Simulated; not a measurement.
# What other settings do to the phonons of KRbPdC2 (built on the sites of a database entry of Rb2PdC2), part 2 of 3

Aim: a phonon run on KRbPdC2 (built on the sites of a database entry of Rb2PdC2) at the usual settings, then tests of other inputs against it.

DFT PBEsol, scalar-relativistic, plane waves, PAW.

So far. Step 2 (Modes at Γ): Before it was imposed, the acoustic sum rule was missed by 2.1e-4 eV/Å² and the charge sum rule by 0.0042 e. Small misses are needed for a sound result but don't prove that mesh and cutoff are converged. The lowest optical mode is real, 43.0 cm⁻¹.

The structure was built from a prototype and need not be the compound's stable phase.

### 3. The dispersion

Stability and thermal properties need the whole zone. Linear response on a 2×2×2 q mesh gives force constants as far as a supercell of that size would, and the tensors from the zone-centre run are typed in so that the long-range dipole term is interpolated apart.

Input file input.yaml:

```yaml
crystal:
  lattice:
    - [5.2148474285, 0.0, 0.0]
    - [-2.6074237142, 4.5161903499, 0.0]
    - [0.0, 0.0, 5.2390560334]
  atoms:
    - { symbol: Rb, position: [0.3333333333, 0.6666666667, 0.2804376921] }
    - { symbol: K, position: [0.6666666667, 0.3333333333, 0.7232373603] }
    - { symbol: Pd, position: [0.0, 0.0, -0.001957735] }
    - { symbol: C, position: [0.0, 0.0, 0.3780212661] }
    - { symbol: C, position: [0.0, 0.0, 0.6202614166] }
kpoints:
  mp_grid: { grid: [6, 6, 4] }
hamiltonian:
  xc: pbesol
scf:
  occupations: { method: fixed }
output:
  eigenvalues: true
phonons:
  method: dfpt
  qmesh: [2, 2, 2]
  temperatures: { t_max: 1000, t_step: 50 }
  qpath:
    path:
      - [[0.0, 0.0, 0.0], [0.5, 0.0, 0.0], [0.33333333, 0.33333333, 0.0], [0.0, 0.0, 0.0], [0.0, 0.0, 0.5], [0.5, 0.0, 0.5], [0.33333333, 0.33333333, 0.5], [0.0, 0.0, 0.5]]
      - [[0.5, 0.0, 0.5], [0.5, 0.0, 0.0]]
      - [[0.33333333, 0.33333333, 0.5], [0.33333333, 0.33333333, 0.0]]
    npoints: 10
  non_analytic_term:
    high_frequency_dielectric_tensor: [[3.6134, 0.0, 0.0], [0.0, 3.6134, 0.0], [0.0, 0.0, 8.8478]]
    born_effective_charges:
      - { species: Rb, tensor: [[1.1833, 0.0, 0.0], [0.0, 1.1833, 0.0], [0.0, 0.0, 0.9614]] }
      - { species: K, tensor: [[1.2129, 0.0, 0.0], [0.0, 1.2129, 0.0], [0.0, 0.0, 0.9967]] }
      - { species: Pd, tensor: [[-0.9814, 0.0, 0.0], [0.0, -0.9814, 0.0], [0.0, 0.0, -2.7254]] }
      - { species: C, tensor: [[-0.7169, 0.0, 0.0], [0.0, -0.7169, 0.0], [0.0, 0.0, 0.477]] }
      - { species: C, tensor: [[-0.6978, 0.0, 0.0], [0.0, -0.6978, 0.0], [0.0, 0.0, 0.2903]] }
    source: "zone-centre run at this cell"
```

On the command line:

```bash
$ dft run input.yaml --threads 8 --pin off --max-ram 14336MiB --backend cpu --events-out ev --progress --plain --runs-dir out
```

Numbers of over 12 decimals in the logs are rounded to 6 here.

Log:

```text
Warning: phonons: the dynamical matrix that this run interpolates holds no multipole term above the dipole-dipole one, and a site of this crystal is no centre of inversion, so its interpolated transverse optical and acoustic branches and sound speeds can stay off near Gamma, and the density of states and the thermodynamics with them. What a run solves at a wave vector of phonons.qpoints, Gamma apart, where the deck admits one, is free of this, and under fd what a larger phonons.supercell samples
[...]
Crystal: 5 atoms, lattice volume = 123.386 Å³
Basis set: ecut = 420 eV, 2411 PW (Γ), exchange–correlation on 72×72×72 points (8 copies of the dense FFT grid, shifted against one another)
Bands: 27, of which v1, the nominal top of the filled ones, is band 22 counted from 1 (21 counted from 0)
Symmetry: 6 space group operations
k-points: 24 of 144 (time reversal used)
[...]
SCF iter   1: F=—  HF=-12132.686984 eV  |F-HF|=—  |Δ(HF+E_count)|=         —  Δρ=5.52e-3  dr2=5.73e-2  ethr=1.77e-3  ⟨swp⟩=4.8  Hψ=2465  notcnv=0  defer=72
[...]
SCF iter  13: F=-12132.674697 eV  HF=-12132.674697 eV  |F-HF|=3.64e-12  |Δ(HF+E_count)|=  7.28e-12  Δρ=4.98e-8  dr2=4.06e-12  ethr=1.00e-12  ⟨swp⟩=12.2  Hψ=4492  notcnv=0
SCF 1 converged in 13 iterations: F = -12132.674697 eV  dr2 = 4.06e-12
[...]
NSCF: frozen V_eff on 24 k-points
[...]
DFPT response loops at q = (0, 0, 0) (fractional): preconditioner auto → Resta (q_TF=auto, 2.298 Å⁻¹)  ε∞=6.5 (no band partly filled); β = 1.00, the filter's whole step (`scf.mixing.beta` (0.50) is not read by the response loops at its default; to damp them type it under 1.00, their step now; it binds the ground state too); Broyden in place of MSR1
[...]
SCF converged after 13 iterations
Free energy (F): -12132.674697 eV
[...]
Internal energy: -12132.674697 eV  (E = F + TS)
E sigma→0 (E₀):  -12132.674697 eV
Fermi energy:    5.267888 eV
[...]
--- Band table (eV; the first three rows and the last of 24) ---
  k-point 0: bands = [... 18 lower, 3.2887, 3.7775, 4.0978, 4.0978, 9.2340, 9.3512, 10.4123, 10.4123, ... 1 higher]
  k-point 1: bands = [... 18 lower, 4.0846, 4.0846, 4.3617, 4.3617, 8.7834, 8.7834, 9.0360, 9.9037, ... 1 higher]
  k-point 2: bands = [... 18 lower, 4.0845, 4.0845, 5.2679, 5.2679, 7.7088, 7.7088, 8.9822, 9.8881, ... 1 higher]
  k-point 23: bands = [... 18 lower, 4.1227, 4.5085, 5.2024, 5.2399, 7.2082, 7.2766, 9.8270, 10.2778, ... 1 higher]
--- Phonons (Γ-DFPT): 10 representative perturbations + reference (Σ response iterations 33) ---
  ASR residual: 6.490e-5 → 0.000e0 eV/Å²; symmetrization residual: 4.533e-6 eV/Å²
  ASR residual per site (eV/Å²): 5.02e-5 7.16e-6 6.49e-5 2.00e-5 2.20e-5
[...]
--- Phonons (arbitrary-q DFPT): 4 irreducible q on the 2×2×2 mesh ---
  q = [0.0000, 0.0000, 0.0000] (star 1, of the zone-centre solve; hermiticity 1.13e-7, symmetrization 6.46e-12): -0.00 0.00 0.00 43.02 82.98 98.36 98.36 113.08 113.08 301.02 301.02 352.50 352.50 528.07 1842.70
  q = [0.0000, 0.0000, -0.5000] (star 1, 10 solved perturbations in 355 linear systems a pass and spin channel, the states on 47 of 144 k-point pairs; hermiticity 3.83e-5, symmetrization 1.57e-5): 42.88 42.88 61.09 64.28 64.28 90.45 115.14 115.14 189.64 189.64 231.35 459.20 459.20 587.94 1815.28
  q = [0.0000, -0.5000, 0.0000] (star 3, 15 solved perturbations on 47 of 144 k-point pairs; hermiticity 1.28e-6, symmetrization 7.48e-7): 28.84 44.66 45.18 66.27 78.36 91.76 96.23 121.11 129.27 300.33 309.58 351.64 352.73 527.22 1842.44
[...]
sum rule: each row above includes the acoustic sum rule's correction from the zone centre's row sums; it moved no ω² by more than (0.71 cm⁻¹)²
  mesh force constants: q→R imaginary residual 6.91e-19; ASR residual 6.490e-5 → 0.000e0 eV/Å²; symmetrization residual 1.421e-14 eV/Å²
  interpolated dispersion: 94 rows × 15 modes
  density of states and harmonic sums: on the 14×14×12 q-mesh, interpolated from the force constants of a 2×2×2 supercell (with the dipole–dipole term of supplied tensors)
  largest difference from the sums on the solved wave vectors: F 7.09e-2 eV, S 1.03e-4 and C_V 3.18e-5 eV/K
  zero-point energy: 0.277943 eV/cell   skipped modes (ω ≤ 0): 6, of them read as no rigid motion or as one in doubt: 3 (4.252e-3 modes/cell left out, lowest -4.15 cm⁻¹)   left out of the sums: 3.68e-4 of the cell's modes: C_V's classical limit lies that fraction below 3 k_B per atom; for a crystal, a wire or a layer, F and S can be off by more, and a phonons.interpolated_qmesh denser along its periods is the remedy for the sampling
```

Elapsed: 93 s, on 8 threads of Arm Neoverse V2, shared host; peak memory 0.91 GiB.

Numbers from this step:

| Quantity | Value |
| --- | --- |
| sum-rule residual before enforcement | 6.49e-5 eV/Å² |
| lowest frequency on the path | -2.923 cm⁻¹ |
| highest frequency on the path or at a solved wavevector | 1843 cm⁻¹ |
| lowest mode on the q mesh (acoustic modes at Γ apart) | 28.84 cm⁻¹ |

Frequencies (cm⁻¹) solved at each irreducible wavevector; negative means imaginary. Frequencies by wavevector, by row:

| q in reciprocal lattice units | star | mode 1 | mode 2 | mode 3 | mode 4 | mode 13 | mode 14 | mode 15 |
| --- | --- | --- | --- | --- | --- | --- | --- | --- |
| 0 0 0 | 1 | 0 | 0 | 0 | 43 | 352.5 | 528.1 | 1843 |
| 0 0 -0.5 | 1 | 42.9 | 42.9 | 61.1 | 64.3 | 459.2 | 587.9 | 1815 |
| 0 -0.5 0 | 3 | 28.8 | 44.7 | 45.2 | 66.3 | 352.7 | 527.2 | 1842 |
| 0 -0.5 -0.5 | 3 | 39.8 | 43.8 | 58.4 | 79.9 | 459.2 | 588 | 1808 |

Symmetry leaves 4 wavevectors to solve. The lowest mode among them, the acoustic zeros apart, lies at q = (0, -0.5, 0) and is real, 28.8 cm⁻¹.

### 4. Test: SCF threshold 1e-05 eV

The change under test: SCF threshold 1e-05 eV. Left out, the threshold of a response run is 1e-10 eV or tighter, since second derivatives need a tighter ground state than energies do; the typed value is looser. Against the base run the input also has its own field response in place of the typed tensors and a cap on SCF iterations.

input.yaml, the sections that differ from step 3:

```yaml
scf:
  occupations: { method: fixed }
  max_iter: 50
  convergence: { dr2_threshold: 1.0e-05 }
phonons:
  method: dfpt
  dielectric: true
  rigid_motions: translations
  qmesh: [2, 2, 2]
  temperatures: { t_max: 1000, t_step: 50 }
  qpath:
    path:
      - [[0.0, 0.0, 0.0], [0.5, 0.0, 0.0], [0.33333333, 0.33333333, 0.0], [0.0, 0.0, 0.0], [0.0, 0.0, 0.5], [0.5, 0.0, 0.5], [0.33333333, 0.33333333, 0.5], [0.0, 0.0, 0.5]]
      - [[0.5, 0.0, 0.5], [0.5, 0.0, 0.0]]
      - [[0.33333333, 0.33333333, 0.5], [0.33333333, 0.33333333, 0.0]]
    npoints: 10
# crystal, kpoints, hamiltonian, output: as in step 3
```

Log:

```text
[...]
Crystal: 5 atoms, lattice volume = 123.386 Å³
Basis set: ecut = 420 eV, 2411 PW (Γ), exchange–correlation on 72×72×72 points (8 copies of the dense FFT grid, shifted against one another)
Bands: 27, of which v1, the nominal top of the filled ones, is band 22 counted from 1 (21 counted from 0)
Symmetry: 6 space group operations
k-points: 47 of 144 (irreducible under 2 space group operations, time reversal used)
[...]
SCF iter   1: F=—  HF=-12132.686981 eV  |F-HF|=—  |Δ(HF+E_count)|=         —  Δρ=5.52e-3  dr2=5.73e-2  ethr=1.77e-3  ⟨swp⟩=4.8  Hψ=4824  notcnv=0  defer=141
[...]
SCF iter   7: F=-12132.674697 eV  HF=-12132.674696 eV  |F-HF|=6.80e-7  |Δ(HF+E_count)|=   3.56e-6  Δρ=1.82e-5  dr2=5.59e-7  ethr=2.27e-8  ⟨swp⟩=13.3  Hψ=10833  notcnv=0
SCF 1 converged in 7 iterations: F = -12132.674697 eV  dr2 = 5.59e-7
[...]
Bands: 23, of which v1, the nominal top of the filled ones, is band 22 counted from 1 (21 counted from 0)
k-points: 630 of 2352 (irreducible under 2 space group operations, time reversal used)
[...]
Eigensolver: Dense (630 Hₖ)
SCF iter   1: F=—  HF=-12132.676751 eV  |F-HF|=—  |Δ(HF+E_count)|=         —  Δρ=5.56e-4  dr2=4.24e-4  ethr=1.00e-1
[...]
SCF iter   5: F=-12132.676678 eV  HF=-12132.676678 eV  |F-HF|=6.41e-8  |Δ(HF+E_count)|=   1.76e-7  Δρ=5.10e-6  dr2=6.09e-8  ethr=1.15e-9
SCF 1 converged in 5 iterations: F = -12132.676678 eV  dr2 = 6.09e-8
[...]
SCF converged after 7 iterations
Free energy (F): -12132.674697 eV
[...]
Internal energy: -12132.674697 eV  (E = F + TS)
E sigma→0 (E₀):  -12132.674697 eV
Fermi energy:    5.268114 eV
[...]
--- Band table (eV; the first three rows and the last of 47) ---
  k-point 0: bands = [... 18 lower, 3.2889, 3.7778, 4.0980, 4.0980, 9.2345, 9.3521, 10.4123, 10.4123, ... 1 higher]
  k-point 1: bands = [... 18 lower, 4.0849, 4.0849, 4.3619, 4.3619, 8.7835, 8.7835, 9.0365, 9.9046, ... 1 higher]
  k-point 2: bands = [... 18 lower, 4.0847, 4.0847, 5.2681, 5.2681, 7.7088, 7.7088, 8.9826, 9.8887, ... 1 higher]
  k-point 46: bands = [... 18 lower, 4.1007, 4.2645, 4.3907, 4.6511, 7.5785, 8.4588, 9.2801, 10.1566, ... 1 higher]
[...]
ASR residual: 2.164e-2 → 0.000e0 eV/Å²; symmetrization residual: 4.661e-7 eV/Å²
  ASR residual per site (eV/Å²): 9.15e-3 1.15e-3 1.99e-2 1.71e-2 2.16e-2
[...]
ε∞ (high-frequency dielectric tensor):
        3.613351     0.000000    -0.000000
        0.000000     3.613351     0.000000
       -0.000000     0.000000     8.847734
  ε⁰ (static dielectric tensor: ions relaxed, cell fixed):
        6.377180    -0.000000     0.000000
        0.000000     6.377180    -0.000000
        0.000000    -0.000000    21.339243
  ε⁰ − ε∞ (ionic part):
        2.763829    -0.000000     0.000000
       -0.000000     2.763829    -0.000000
        0.000000    -0.000000    12.491509
[...]
Born effective charges Z* (e; rows j = field, columns β = displacement):
    site 0:
         1.18344    0.00000    0.00000
        -0.00000    1.18344    0.00000
         0.00000    0.00000    0.96192
    site 1:
         1.21273   -0.00000    0.00000
        -0.00000    1.21273   -0.00000
         0.00000    0.00000    0.99631
    site 2:
        -0.98121   -0.00000   -0.00000
         0.00000   -0.98121   -0.00000
        -0.00000    0.00000   -2.72543
    site 3:
        -0.71702   -0.00000   -0.00000
         0.00000   -0.71702   -0.00000
        -0.00000   -0.00000    0.47731
    site 4:
        -0.69794    0.00000   -0.00000
         0.00000   -0.69794   -0.00000
        -0.00000   -0.00000    0.28988
  Z* charge neutrality: 3.829e-3 e pre-enforcement
[...]
optical modes at Γ without the LO–TO term, one row a degenerate level:
      ω (cm⁻¹)  modes    IR ((D/Å)²/amu)
         43.02      1             1.2677
         82.98      1             0.2209
         98.36      2             0.4042
        113.09      2             3.1000
        301.03      2             3.1614
        352.49      2             0.0900
        528.06      1             1.5236
       1842.70      1             0.0325
  optical modes at Γ + LO–TO along q̂ = [1.0000, 0.0000, 0.0000]:
      ω (cm⁻¹)  modes    IR ((D/Å)²/amu)
         43.02      1             1.2677
         82.98      1             0.2209
         98.36      1             0.2021
         99.68      1             0.0139
        113.09      1             1.5500
        141.72      1             1.3956
        301.03      1             1.5807
        314.51      1             1.8774
[...]
optical modes at Γ + LO–TO along q̂ = [0.0000, 1.0000, 0.0000]:
      ω (cm⁻¹)  modes    IR ((D/Å)²/amu)
[...]
352.49      1             0.0450
        352.93      1             0.0909
        528.06      1             1.5236
       1842.70      1             0.0325
  optical modes at Γ + LO–TO along q̂ = [0.0000, 0.0000, 1.0000]:
      ω (cm⁻¹)  modes    IR ((D/Å)²/amu)
         63.14      1             0.8612
         87.33      1             0.5954
         98.36      2             0.4042
        113.09      2             3.1000
        301.03      2             3.1614
        352.49      2             0.0900
        530.90      1             1.5556
       1842.72      1             0.0327
--- Phonons (arbitrary-q DFPT): 4 irreducible q on the 2×2×2 mesh ---
[...]
interpolated dispersion: 94 rows × 15 modes
[...]
```

Run time: 3.2 min. Hardware: 8 threads; peak memory 4.2 GiB; 24 min of CPU time.

Numbers from this step:

| Quantity | Value |
| --- | --- |
| sum-rule residual before enforcement | 0.02164 eV/Å² |
| miss of the charge sum rule | 0.003829 e |
| estimated error of the dielectric tensor | 0.07221 |
| estimated error of the Born charges | 0.03747 e |

Frequencies (cm⁻¹) solved at each irreducible wavevector; negative means imaginary. Frequencies by wavevector, by row:

| q in reciprocal lattice units | star | mode 1 | mode 2 | mode 3 | mode 4 | mode 13 | mode 14 | mode 15 |
| --- | --- | --- | --- | --- | --- | --- | --- | --- |
| 0 0 0 | 1 | 0 | 0 | 0 | 43 | 352.5 | 528.1 | 1843 |
| 0 0 -0.5 | 1 | 42.9 | 42.9 | 61.1 | 64.3 | 459.2 | 587.9 | 1815 |
| 0 -0.5 0 | 3 | 28.8 | 44.7 | 45.2 | 66.3 | 352.7 | 527.2 | 1842 |
| 0 -0.5 -0.5 | 3 | 39.8 | 43.8 | 58.4 | 79.9 | 459.2 | 588 | 1808 |

Without the LO-TO term. Patterns of degenerate modes are one choice out of their space. The modes at Γ (shares of kinetic energy by element, %):

```csv
mode,frequency (cm⁻¹),symmetry,Rb %,K %,Pd %,C %
1,0.0,acoustic,34,15,42,9
2,0.0,acoustic,34,15,42,9
3,0.0,acoustic,34,15,42,9
4,43.0,A1,42,10,39,9
5,83.0,A1,25,75,0,0
6,98.4,E,64,16,18,2
7,98.4,E,64,16,18,2
8,113.1,E,1,67,30,1
9,113.1,E,1,67,30,1
10,301.0,E,1,1,10,88
11,301.0,E,1,1,10,88
12,352.5,E,1,0,0,99
13,352.5,E,1,0,0,99
14,528.1,A1,0,0,19,81
15,1842.7,A1,0,0,0,100
```

With SCF threshold 1e-05 eV the modes on the same q mesh, paired by rank, move by less than 0.1 cm⁻¹.

The log warns of the k mesh: “the force constants stand on the 6×6×4 k-mesh, whose period is 9.33 times the interband length at k = (0.0000, -0.5000, -0.5000), direct gap 1.452 eV, under 14: take them and everything formed from them as unconverged”.

(Continued in part 3 of 3.)

[Logs are printed without paths, hosts, clocks, repeated set-up lines and the standing remarks that a program may print on its own settings, such as how far it seeks lower states.]

[Hosts, paths, dates, database ids (printed as entryN), source tags and the programs' standing remarks are cut or masked in the printed files.]
